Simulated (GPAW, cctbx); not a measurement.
# Reading charge transfer from structure factors

ScPt3C, Pm-3m (no. 221), a = 4.2385 Å, b = 4.2385 Å, c = 4.2385 Å, α = 90.00°, β = 90.00°, γ = 90.00°.

| atom | mult. | x | y | z |
| --- | --- | --- | --- | --- |
| Pt1 | 3 | 1/2 | 1/2 | 0 |
| Sc1 | 1 | 0 | 0 | 0 |
| C1 | 1 | 1/2 | 1/2 | 1/2 |

The start was made by putting kin elements into a known structure type; the compound need not exist, or be stable, in this form.

Absolute values of the static structure factors of the conventional cell from DFT (PBE, GPAW) against free spherical atoms, in electrons:

| hkl | d (Å) | free atoms | crystal |
| --- | --- | --- | --- |
| 010 | 4.239 | 59.84 | 59.91 |
| 011 | 2.997 | 48.79 | 48.70 |
| 111 | 2.447 | 209.15 | 208.47 |
| 020 | 2.119 | 207.33 | 206.94 |
| 021 | 1.895 | 50.69 | 50.71 |
| 121 | 1.730 | 44.05 | 43.83 |
| 022 | 1.498 | 182.41 | 182.36 |
| 122 | 1.413 | 45.80 | 45.85 |
| 030 | 1.413 | 45.80 | 45.59 |
| 031 | 1.340 | 40.73 | 40.84 |

**Question.** Which way does charge move, and which reflections show it best?

Project each element's phase sum on the total phase. |F| rises if density moves to atoms that scatter in phase and falls if it moves to atoms that scatter against it; the rule is for low angles, since changes of shape take over beyond. Where all elements are in phase the terms compete, and the compactness of the donor's and the acceptor's density matters too.

| hkl | Pt in phase | Sc in phase | C in phase | change (e) | (%) |
| --- | --- | --- | --- | --- | --- |
| 010 | +1.0 | -1.0 | +1.0 | +0.06 | +0.1 |
| 011 | +1.0 | -1.0 | -1.0 | -0.09 | -0.2 |
| 111 | +3.0 | +1.0 | -1.0 | -0.69 | -0.3 |
| 020 | +3.0 | +1.0 | +1.0 | -0.39 | -0.2 |
| 021 | +1.0 | -1.0 | +1.0 | +0.01 | 0.0 |
| 121 | +1.0 | -1.0 | -1.0 | -0.21 | -0.5 |
| 022 | +3.0 | +1.0 | +1.0 | -0.05 | 0.0 |
| 122 | +1.0 | -1.0 | +1.0 | +0.05 | +0.1 |

Low-angle reflections that set elements apart and change by more than 0.05 e: 010, 011, 111 and 121 (021 hardly moves and tells little). The signs fit a gain of density on C and a loss on Pt and Sc. The best witness is 121, -0.5 %, where C enters with -1.0. The real-space density agrees: Voronoi charges Pt +0.09, Sc +0.11, C -0.37 e. The shortest bond, Pt–C, has Δρ = -0.01 e/Å³ at its midpoint.

Measured cost of the runs behind these results (ScPt3C), on shared hosts:

| program | run | level | atoms | k-mesh | cutoff | hardware | wall time |
| --- | --- | --- | --- | --- | --- | --- | --- |
| GPAW | relaxation | PBE | 5 | 5×5×5 | 670 eV | 4 MPI ranks of Arm Neoverse V1 | 37 s |
| GPAW | SCF and density | PBE | 5 | 6×6×6 | 550 eV | 4 MPI ranks of Arm Neoverse V1 | 18 s |
| cctbx | structure factors | – | – | – | – | 1 thread of Arm Neoverse V1 | 0.26 s |

Each time is that of one step. Some steps read the files of earlier runs, which need not all be listed here.
